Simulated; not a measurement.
# 1T-ZrS2 bilayer (AB) in a perpendicular field

Wanted: the out-of-plane response of the 1T-ZrS2 bilayer (AB). A positive field points along +c.

Main program and level: unnamed code; plane-wave DFT, PBE-D3(BJ), built-in PAW.

This is a report of a sequence of runs, with most program output left out.

**1. The structure**

The cell holds 6 atoms: 4 S and 2 Zr. Its edges and angles: a = 3.680 Å, b = 3.680 Å, c = 49.602 Å, α = 90.0°, β = 90.0°, γ = 120.0°. Regions: layer 1: 1T-ZrS2, 3 atoms (2 S and 1 Zr); layer 2: 1T-ZrS2, 3 atoms (2 S and 1 Zr). Vacuum lies along c.

**2. Relaxation**

The starting cell is a guess, so the in-plane lattice and the atoms are relaxed first, with the slab cut off from its images along the normal.

Contents of input.yaml:

```yaml
crystal:
  lattice:
    - [3.68, 0.0, 0.0]
    - [-1.84, 3.1869734859, 0.0]
    - [0.0, 0.0, 49.6016082617]
  atoms:
    - { symbol: S, position: [0.6666666667, 0.3333333333, 0.4062368279] }
    - { symbol: Zr, position: [0.0, 0.0, 0.4379979365] }
    - { symbol: S, position: [0.3333333333, 0.6666666667, 0.4697590451] }
    - { symbol: S, position: [0.0, 0.0, 0.5302409549] }
    - { symbol: Zr, position: [0.3333333333, 0.6666666667, 0.5620020635] }
    - { symbol: S, position: [0.6666666667, 0.3333333333, 0.5937631721] }
  periodic: [true, true, false]
kpoints:
  mp_grid: { grid: [12, 12, 1] }
hamiltonian:
  xc: pbe
  dispersion: d3bj
scf:
  occupations: { method: fermi_dirac, width: 0.05 }
  convergence: { dr2_threshold: 1.0e-09 }
relax:
  f_tol: 0.004
  max_steps: 90
  cell: {}
output:
  write_potential: true
  write_density: true
  volumetric_format: npy
```

Run with:

```
> dft run input.yaml --threads 4 --pin off --max-ram 8192MiB --backend cpu --events-out ev --progress --plain --runs-dir out
```

It took 2.1 min on 4 threads of Intel Xeon at 2.50GHz (Skylake/Cascade Lake), shared host; peak memory 1.2 GiB; 7.6 min of CPU time.

The steps of the relaxation:

```tsv
step	energy less that of the first step (eV)	largest force component (eV/Å)	volume (Å³)
1	0.0000	1.3694	581.73
2	-0.2344	0.9742	573.52
3	-0.3897	0.0677	573.78
4	-0.3906	0.0270	571.19
5	-0.3916	0.0234	570.82
6	-0.3917	0.0015	570.93
7*	-0.3914	0.0016	570.93
```

Relaxation steps marked * repeat the geometry before them on a plane-wave basis chosen anew for their cell, so energy and pressure can jump there.

Forces are held to the 12 operations that the run works with; a distortion that breaks them can't arise in this run.

```tsv
cell as run	before	after	change
a (Å)	3.680	3.646	-0.9 %
b (Å)	3.680	3.646	-0.9 %
```

The atoms that moved most (Å, along periodic axes as changes of fractional coordinates times the final cell, across vacuum about the mean position):

```tsv
atom	dx	dy	dz	length
S6	0.000	0.000	-0.246	0.246
S1	0.000	0.000	0.246	0.246
Zr2	0.000	0.000	0.130	0.130
Zr5	0.000	0.000	-0.130	0.130
S4	0.000	0.000	-0.010	0.010
S3	0.000	0.000	0.010	0.010
```

Final coordinates:

```xyz
6
Lattice="3.6457 0.0000 0.0000 -1.8228 3.1572 0.0000 0.0000 0.0000 49.6016" Properties=species:S:1:pos:R:3
S     1.8228    1.0524   20.3957
Zr    0.0000    0.0000   21.8552
S     0.0000    2.1048   23.3107
S     0.0000    0.0000   26.2910
Zr    0.0000    2.1048   27.7464
S     1.8228    1.0524   29.2059
```

The lattice constant a goes from 3.680 to 3.646 Å.

**3. Atoms held, field 0, start network**

A sawtooth potential applies the field, turning back in the middle of the vacuum. With the dipole correction the typed value is the field outside the slab. The induced dipole is small, so the SCF threshold is tight.

The cell differs from the one that the last finished run ended in (c 49.602 → 26.810 Å).

Contents of input.yaml:

```yaml
crystal:
  lattice:
    - [3.6456615827, 0.0, 0.0]
    - [-1.8228307914, 3.1572355443, 0.0]
    - [0.0, 0.0, 26.8101590369]
  atoms:
    - { symbol: S, position: [0.6666666667, 0.3333333333, 0.3356936446] }
    - { symbol: Zr, position: [0.0, 0.0, 0.3901300275] }
    - { symbol: S, position: [0.3333333333, 0.6666666667, 0.4444185396] }
    - { symbol: S, position: [0.0, 0.0, 0.5555814604] }
    - { symbol: Zr, position: [0.3333333333, 0.6666666667, 0.6098699725] }
    - { symbol: S, position: [0.6666666667, 0.3333333333, 0.6643063554] }
kpoints:
  mp_grid: { grid: [18, 18, 1] }
  band_path:
    path: [[0, 0, 0], [0.5, 0, 0], [0.33333333, 0.33333333, 0], [0, 0, 0]]
    npoints: 16
hamiltonian:
  xc: pbe
  dispersion: d3bj
scf:
  occupations: { method: fermi_dirac, width: 0.02585 }
  convergence: { dr2_threshold: 1.0e-10 }
efield:
  axis: 3
  dipole_correction: true
  ramp_position: 0.97
  ramp_width: 0.06
  amplitude: 0
output:
  dos: { projected: true, e_range: [-6, 5] }
  write_potential: true
  write_density: true
  volumetric_format: npy
  elf: true
```

Elapsed: 30 s, on 4 threads; peak memory 0.81 GiB.

This step gave:

* dipole along the normal: 7.96e-6 e·Å
* gap along the path: 0.9325 eV
* smallest direct gap along the path: 1.649 eV
* ionisation energy, upper face: 6.382 eV
* electron affinity, upper face: 5.450 eV
* gap, the smaller of path and mesh: 0.9325 eV

Running mean over a fixed 2.5 Å (it still follows the layers) of the planar mean; the ramp of the sawtooth is left out. Electron's electrostatic potential energy less the Fermi level against z:

z (Å), electron's electrostatic potential energy less the Fermi level (eV) and a bar from the least value:
```
        4       5.93 ##############################
        5       5.93 ##############################
        6       5.91 ##############################
        7       5.44 #############################
        8       1.81 ######################
        9      -3.61 ##########
       10      -8.54 
       11      -8.46 
       12      -3.09 ###########
       13       1.47 #####################
       14       0.91 ####################
       15      -4.44 #########
       16      -8.63 
       17      -8.25 #
       18      -2.30 #############
       19       2.68 #######################
       20       5.66 #############################
       21       5.92 ##############################
       22       5.93 ##############################
       23       5.93 ##############################
```

The density of states has structure finer than the step of the table below, so its rows give means over 0.2 eV, whole bins alone (the curve runs from -6 to 1.86 eV). Peaks (eV: height): -3.79: 11.9, -3.66: 22.2, -3.35: 13.4, -3.02: 16.6, -2.88: 17.2, -2.44: 14.7, -1.53: 10.4.

Table of density of states by energy, zero at the Fermi level of the run, which the smearing sets inside the gap; means over each step:

energy (eV), density of states (states/eV a cell) and a bar:
```
     -5.0        0.0 
     -4.8        0.9 ##
     -4.6        2.4 ######
     -4.4        3.4 #########
     -4.2        5.5 ##############
     -4.0        3.9 ##########
     -3.8        7.4 ###################
     -3.6        9.7 #########################
     -3.4        6.4 #################
     -3.2        4.0 ##########
     -3.0       11.5 ##############################
     -2.8       10.2 ###########################
     -2.6        4.8 #############
     -2.4        8.8 #######################
     -2.2        4.5 ############
     -2.0        4.3 ###########
     -1.8        5.4 ##############
     -1.6        7.7 ####################
     -1.4        6.9 ##################
     -1.2        4.2 ###########
     -1.0        3.7 ##########
     -0.8        2.0 #####
     -0.6        1.6 ####
     -0.4        0.0 
     -0.2        0.0 
      0.0        0.0 
      0.2        0.0 
      0.4        0.0 
      0.6        1.1 ###
      0.8        2.0 #####
      1.0        2.9 ########
      1.2        4.4 ############
      1.4        5.2 ##############
      1.6        4.0 ##########
```

Projected DOS per atom over height of the atomic layer and energy from the Fermi level. Layers: S Zr S S Zr S from below.

Ten even steps from '_' (0.00 states/eV) to '@' (1.91 states/eV), each cell a mean:
```
__##____##__
..@@....@@..
__++____++__
__..____..__
____________
____________
____________
--__----__--
++__++++__++
%%..%%%%..%%
++..++++..++
++--++++--++
%%==++++==%%
%%%%@@@@%%%%
++--====--++
%%**%%%%**%%
----++++----
::::----::::
__........__
____________
____________
____________
```
Columns: height of the atomic layer (Å) from 9 to 17.8 (not evenly spaced); rows upwards: energy from the Fermi level (eV) from -5.96 to 1.78.

Electronic bands along the path, in eV, zero at the Fermi level of the run, which the smearing sets inside the gap:

```tsv
point	band 21	band 22	band 23	band 24	band 25	band 26	band 27	band 28
Γ	-0.53	-0.53	-0.45	-0.45	1.19	1.19	1.21	1.21
halfway	-1.40	-1.29	-1.03	-0.89	0.90	1.11	2.36	2.41
M	-1.75	-1.57	-1.49	-1.35	0.48	0.77	2.97	2.97
halfway	-2.23	-2.22	-1.91	-1.54	1.21	1.46	2.84	2.91
K	-2.33	-2.32	-1.88	-1.88	1.96	1.96	2.61	2.70
halfway	-2.10	-1.96	-1.01	-0.97	1.56	1.63	1.79	2.02
Γ	-0.53	-0.53	-0.45	-0.45	1.19	1.19	1.21	1.21
```

Valence density in the ca plane at fractional y = 0.000, with atoms of Zr and S within 0.2 Å of it. It is the smooth field of the valence electrons, not physical close to the nuclei.

Values in e/Å³, 6 rows by 16 columns, each cell a mean:
```
0.0 0.0 0.0 0.0 0.0 0.0 0.0 0.2 2.5 2.0 0.1 0.0 0.6 0.9 0.4 0.1
0.0 0.0 0.0 0.0 0.0 0.0 0.1 0.2 0.5 0.4 0.2 0.1 0.2 0.5 0.3 0.2
0.0 0.0 0.0 0.0 0.0 0.0 0.1 0.4 0.2 0.2 0.3 0.1 0.0 0.1 0.3 0.4
0.0 0.0 0.0 0.0 0.0 0.0 0.1 0.3 0.2 0.2 0.3 0.1 0.1 0.2 0.3 0.3
0.0 0.0 0.0 0.0 0.0 0.0 0.0 0.2 1.0 0.8 0.2 0.0 0.3 0.8 0.3 0.1
0.0 0.0 0.0 0.0 0.0 0.0 0.0 0.2 2.9 2.4 0.1 0.0 0.7 0.8 0.4 0.1
```
Columns run along c (16.0 Å, from fractional 0.06 to 0.66 of the cell), rows up along a (3.6 Å). Atoms in or near the plane, at fractional coordinates: Zr at (0.39, 0.00), S at (0.56, 0.00).

ELF in the ca plane at fractional y = 0.000, with atoms of Zr and S within 0.2 Å of it. It is the smooth field of the valence electrons, not physical close to the nuclei.

Values, 6 rows by 16 columns, each cell a mean:
```
0.00 0.00 0.00 0.00 0.00 0.00 0.06 0.13 0.63 0.57 0.11 0.12 0.81 0.57 0.58 0.12
0.00 0.00 0.00 0.00 0.00 0.04 0.32 0.52 0.30 0.30 0.53 0.15 0.56 0.76 0.27 0.28
0.00 0.00 0.00 0.00 0.00 0.11 0.58 0.77 0.38 0.47 0.77 0.32 0.10 0.22 0.13 0.42
0.00 0.00 0.00 0.00 0.00 0.09 0.53 0.74 0.31 0.39 0.74 0.28 0.21 0.39 0.13 0.39
0.00 0.00 0.00 0.00 0.00 0.02 0.21 0.36 0.44 0.38 0.37 0.11 0.69 0.81 0.39 0.22
0.00 0.00 0.00 0.00 0.00 0.00 0.03 0.10 0.57 0.56 0.07 0.14 0.82 0.38 0.62 0.10
```
Columns run along c (16.0 Å, from fractional 0.06 to 0.66 of the cell), rows up along a (3.6 Å). Atoms in or near the plane, at fractional coordinates: Zr at (0.39, 0.00), S at (0.56, 0.00).

Electrostatic potential energy in the ca plane at fractional y = 0.000, with atoms of Zr and S within 0.2 Å of it. With pseudopotentials it is smooth inside the atoms' cores, unlike the true potential.

Values in eV, 6 rows by 16 columns, each cell a mean:
```
  6   6   6   6   6   6   5  -2 -33 -29   0   5 -11 -32  -3   3
  6   6   6   6   6   6   5   1 -11  -9   2   5   2  -5  -3   0
  6   6   6   6   6   6   4   0   0   0   0   4   5   1  -8  -5
  6   6   6   6   6   6   4   0  -1  -1   1   5   5   1  -6  -4
  6   6   6   6   6   6   5   0 -19 -16   2   5  -1 -14  -2   1
  6   6   6   6   6   6   5  -3 -35 -31   0   5 -15 -33  -4   3
```
Columns run along c (16.0 Å, from fractional 0.06 to 0.66 of the cell; values clipped at the 3rd and 97th percentile), rows up along a (3.6 Å). Atoms in or near the plane, at fractional coordinates: Zr at (0.39, 0.00), S at (0.56, 0.00).

The gap is 0.93 eV, with the valence edge 6.38 eV and the conduction edge 5.45 eV under the upper vacuum level.

**4. Single point, field 0.05 V/Å**

input.yaml, as its differences from that of step 3:

```diff
@@ -28,5 +28,4 @@
   ramp_width: 0.06
-  amplitude: 0
+  amplitude: 0.05
 output:
-  dos: { projected: true, e_range: [-6, 5] }
   write_potential: true
@@ -34,2 +33 @@
   volumetric_format: npy
-  elf: true
```

The job ended after 32 s (4 threads; peak memory 0.79 GiB).

The dipole is 0.0304 e·Å, and the gap 0.922 eV.

**5. Single point, field -0.05 V/Å**

input.yaml, as its differences from that of step 4:

```diff
@@ -28,3 +28,3 @@
   ramp_width: 0.06
-  amplitude: 0.05
+  amplitude: -0.05
 output:
```

The job ended after 32 s (4 threads; peak memory 0.8 GiB; 2 min of CPU time).

The dipole is -0.0304 e·Å, and the gap 0.922 eV.

**6. Atoms held, field 0.1 V/Å**

input.yaml, as its differences from that of step 5:

```diff
@@ -26,5 +26,5 @@
   dipole_correction: true
-  ramp_position: 0.97
-  ramp_width: 0.06
-  amplitude: -0.05
+  ramp_position: 0.9534
+  ramp_width: 0.0932
+  amplitude: 0.1
 output:
```

Run time: 32 s. Hardware: 4 threads; peak memory 0.79 GiB.

The dipole is 0.0609 e·Å, and the gap 0.896 eV.

**7. Atoms held, field -0.1 V/Å**

input.yaml, as its differences from that of step 6:

```diff
@@ -28,3 +28,3 @@
   ramp_width: 0.0932
-  amplitude: 0.1
+  amplitude: -0.1
 output:
```

Wall time 31 s (4 threads); peak memory 0.79 GiB.

The dipole is -0.0609 e·Å, and the gap 0.896 eV.

**8. Single point, field 0.2 V/Å**

input.yaml, as its differences from that of step 7:

```diff
@@ -28,3 +28,3 @@
   ramp_width: 0.0932
-  amplitude: -0.1
+  amplitude: 0.2
 output:
```

The job ended after 32 s (4 threads; peak memory 0.79 GiB).

The dipole is 0.122 e·Å, and the gap 0.822 eV.

**9. Atoms held, field -0.2 V/Å**

input.yaml, as its differences from that of step 8:

```diff
@@ -28,3 +28,3 @@
   ramp_width: 0.0932
-  amplitude: 0.2
+  amplitude: -0.2
 output:
```

It took 33 s on 4 threads; peak memory 0.8 GiB; 2 min of CPU time.

The dipole is -0.122 e·Å, and the gap 0.822 eV.

**10. Single point, field 0.3 V/Å**

input.yaml, as its differences from that of step 9:

```diff
@@ -26,5 +26,5 @@
   dipole_correction: true
-  ramp_position: 0.9534
-  ramp_width: 0.0932
-  amplitude: -0.2
+  ramp_position: 0.9507
+  ramp_width: 0.0986
+  amplitude: 0.3
 output:
```

It took 38 s on 4 threads; peak memory 0.79 GiB; 2.1 min of CPU time.

The dipole is 0.183 e·Å, and the gap 0.736 eV.

**11. Single point, field -0.3 V/Å**

input.yaml, as its differences from that of step 10:

```diff
@@ -28,3 +28,3 @@
   ramp_width: 0.0986
-  amplitude: 0.3
+  amplitude: -0.3
 output:
```

Wall time 67 s (4 threads); peak memory 0.78 GiB.

The dipole is -0.183 e·Å, and the gap 0.736 eV.

**12. Atoms held, field 0.4 V/Å**

input.yaml, as its differences from that of step 11:

```diff
@@ -26,5 +26,5 @@
   dipole_correction: true
-  ramp_position: 0.9507
-  ramp_width: 0.0986
-  amplitude: -0.3
+  ramp_position: 0.9161
+  ramp_width: 0.1678
+  amplitude: 0.4
 output:
```

Elapsed: 78 s, on 4 threads; peak memory 0.79 GiB; 3.1 min of CPU time.

The dipole is 0.244 e·Å, and the gap 0.643 eV.

**13. Single point, field -0.4 V/Å**

input.yaml, as its differences from that of step 12:

```diff
@@ -28,3 +28,3 @@
   ramp_width: 0.1678
-  amplitude: 0.4
+  amplitude: -0.4
 output:
```

It took 84 s on 4 threads; peak memory 0.8 GiB; 3 min of CPU time.

The dipole is -0.244 e·Å, and the gap 0.643 eV.

**14. Response, atoms held**

This step: plane-wave DFT, PBE-D3(BJ), built-in PAW; response to a field along the normal, atoms held.

The dipoles give the slope, and the difference of two potentials shows where the field is screened.

This step gave:

```
equivalent conductor thickness p/(ε₀AE) : 9.568 Å
distance between the outer atoms        : 8.810 Å
```

The dipole of the cell by applied field:

```tsv
applied field (V/Å)	dipole of the cell (e·Å)
-0.400	-0.244
-0.300	-0.183
-0.200	-0.122
-0.100	-0.0609
-0.050	-0.0304
0.000	8.0e-6
0.050	0.0304
0.100	0.0609
0.200	0.122
0.300	0.183
0.400	0.244
```

Local field over the applied field, running mean. From the potentials at -0.05 and 0.05 V/Å; running mean over 2.8 Å. Local field over applied field against z:

```tsv
z (Å)	local field over applied field
4.5	0.999
5.0	0.997
5.5	0.991
6.0	0.972
6.5	0.924
7.0	0.824
7.5	0.676
8.0	0.514
8.5	0.352
9.0	0.214
9.5	0.116
10.0	0.0688
10.5	0.0577
11.0	0.0682
11.5	0.113
12.0	0.186
12.5	0.262
13.0	0.309
13.5	0.317
14.0	0.297
14.5	0.235
15.0	0.156
15.5	0.0915
16.0	0.0611
16.5	0.0594
17.0	0.0812
17.5	0.148
18.0	0.262
18.5	0.412
19.0	0.576
19.5	0.735
20.0	0.869
20.5	0.948
21.0	0.982
21.5	0.994
22.0	0.998
22.5	0.999
```

The induced electron density oscillates, so the rows of the table below give means over windows of 2.68 Å about each position, cut where the curve ends. Its maxima inside the range that stand out by 2 % of the span (Å: e/Å³ per V/Å): 8.2: 0.0038, 10.9: 5.3e-4, 14.1: 0.00281, 16.8: 5.9e-4. Its minima: 10.0: -5.9e-4, 12.7: -0.00281, 15.9: -5.3e-4, 18.6: -0.0038.

Electrons, planar mean, per unit field. The induced electron density by z; means over each step:

```tsv
z (Å)	induced electron density (e/Å³ per V/Å)
5.36	7.6e-5
8.04	0.00189
10.72	-8.2e-5
13.40	-2.4e-6
16.08	8.5e-5
18.76	-0.00189
21.44	-7.7e-5
```

The smaller of the gaps on the path and on the k-mesh, counted as 0 under 0.03 eV. The gap by applied field:

```tsv
applied field (V/Å)	gap (eV)
-0.400	0.643
-0.300	0.736
-0.200	0.822
-0.100	0.896
-0.050	0.922
0.000	0.932
0.050	0.922
0.100	0.896
0.200	0.822
0.300	0.736
0.400	0.643
```

By hand: between -0.05 and 0.05 V/Å the dipole changes by 0.06086 e·Å, a slope of 0.6086 e·Å²/V. A perfect conductor of thickness t has p = ε₀AEt, so t = 180.95 × 0.6086 / 11.510 = 9.57 Å (e/ε₀ = 180.95 V·Å, A in Å²).

The induced dipole is that of a conductor 9.57 Å thick.

**15. Summary of results**

* gap without field: 0.932 eV
* ionisation energy, upper face: 6.38 eV
* electron affinity, upper face: 5.45 eV
* equivalent conductor thickness, atoms held: 9.57 Å

What this shows: The induced dipole equals that of a perfect conductor 9.57 Å thick, while the outer atoms lie 8.81 Å apart; an out-of-plane ε follows only once a thickness t is chosen, by 1 − 1/ε = 9.57 Å / t. The gap goes from 0.93 eV to 0.64 eV at -0.4 V/Å. With the field reversed the gap is 0.64 eV at 0.4 V/Å. Semilocal functionals give gaps that are too small, and excitons are not included. Spin-orbit coupling is left out.

[Logs are printed without paths, hosts, clocks, repeated set-up lines and the standing remarks that a program may print on its own settings, such as how far it seeks lower states.]

[Hosts, paths, dates, database ids (printed as entryN), source tags and the programs' standing remarks are cut or masked in the printed files.]

[Maps of the electrostatic potential energy from the program leave out the sawtooth potential of an applied field or a dipole correction, so their vacuum need not be flat; planar profiles and work functions include it.]
